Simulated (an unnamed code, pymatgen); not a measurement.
## Powder pattern of Sr₂IrS₄

Space group I4/mmm (no. 139), a = 4.6455 Å, c = 15.2002 Å.

```
site  atom  x    y       z
  2a    Ir  0    0       0
  4e    Sr  0    0  0.3561
  4e     S  0    0  0.1635
  4c     S  0  1/2       0
```

A made-up structure: cell and coordinates come from a PBE relaxation of a made-up starting structure.

Predict the lines for neutrons of λ = 2.41 Å (absorption by Ir left out), 10° to 90° (lines of intensity 1 or more), with no thermal factor.

```tsv
2θ (°)	d (Å)	I	hkl
18.246	7.6001	38.2	002
31.476	4.4426	11.8	101
41.209	3.4241	95.6	103
43.041	3.2848	86.0	110
56.550	2.5438	43.7	105
56.803	2.5334	43.1	006
58.011	2.4851	20.2	114
62.502	2.3227	100.0	200
65.704	2.2213	15.3	202
71.664	2.0584	6.0	211
73.837	2.0061	47.9	116
77.641	1.9222	72.4	213
78.721	1.9000	14.3	008
89.259	1.7153	49.2	215
89.471	1.7121	97.6	206
```

The strongest lines are 200 at 62.50°, 206 at 89.47° and 103 at 41.21°. Calculated with pymatgen: kinematic powder neutron diffraction, constant wavelength, bound coherent scattering lengths of natural elements, Lorentz factor 1/(sin² θ cos θ), nuclear scattering alone.

Intensity goes as |F|² × multiplicity × Lorentz factor, with F = Σ b exp(−B s²) × Σ exp 2πi(hx + ky + lz) over the elements, s = sin θ/λ (b in fm):

| hkl | s (Å⁻¹) | Ir: b·T × phase sum | Sr: b·T × phase sum | S: b·T × phase sum | abs F | m | L | I |
| --- | --- | --- | --- | --- | --- | --- | --- | --- |
| 200 | 0.215 | 10.60 × (2.00) | 7.02 × (4.00) | 2.85 × (8.00) | 72.1 | 4 | 4.3 | 100.0 |
| 101 | 0.113 | 10.60 × (2.00) | 7.02 × (-2.47) | 2.85 × (2.07) | 9.7 | 8 | 14.1 | 11.8 |
| 002 | 0.066 | 10.60 × (2.00) | 7.02 × (-0.94) | 2.85 × (2.14) | 20.7 | 2 | 40.3 | 38.2 |

For 200, |F| is 100 % of what all atoms in phase would give; for 101 it is 14 %.

What the underlying runs cost (Sr2IrS4), all on 4 threads of Arm Neoverse V2, shared host:

| program | run | level | atoms | k-mesh | cutoff | wall time |
| --- | --- | --- | --- | --- | --- | --- |
| pymatgen | neutron powder pattern | – | – | – | – | 1 s |
| unnamed code | cell relaxation | PBE | 7 | 8×8×8 | 420 eV | 25 s |

[Logs are printed without paths, hosts, clocks, repeated set-up lines and the standing remarks that a program may print on its own settings, such as how far it seeks lower states.]

[A formula made up here can match a known compound.]
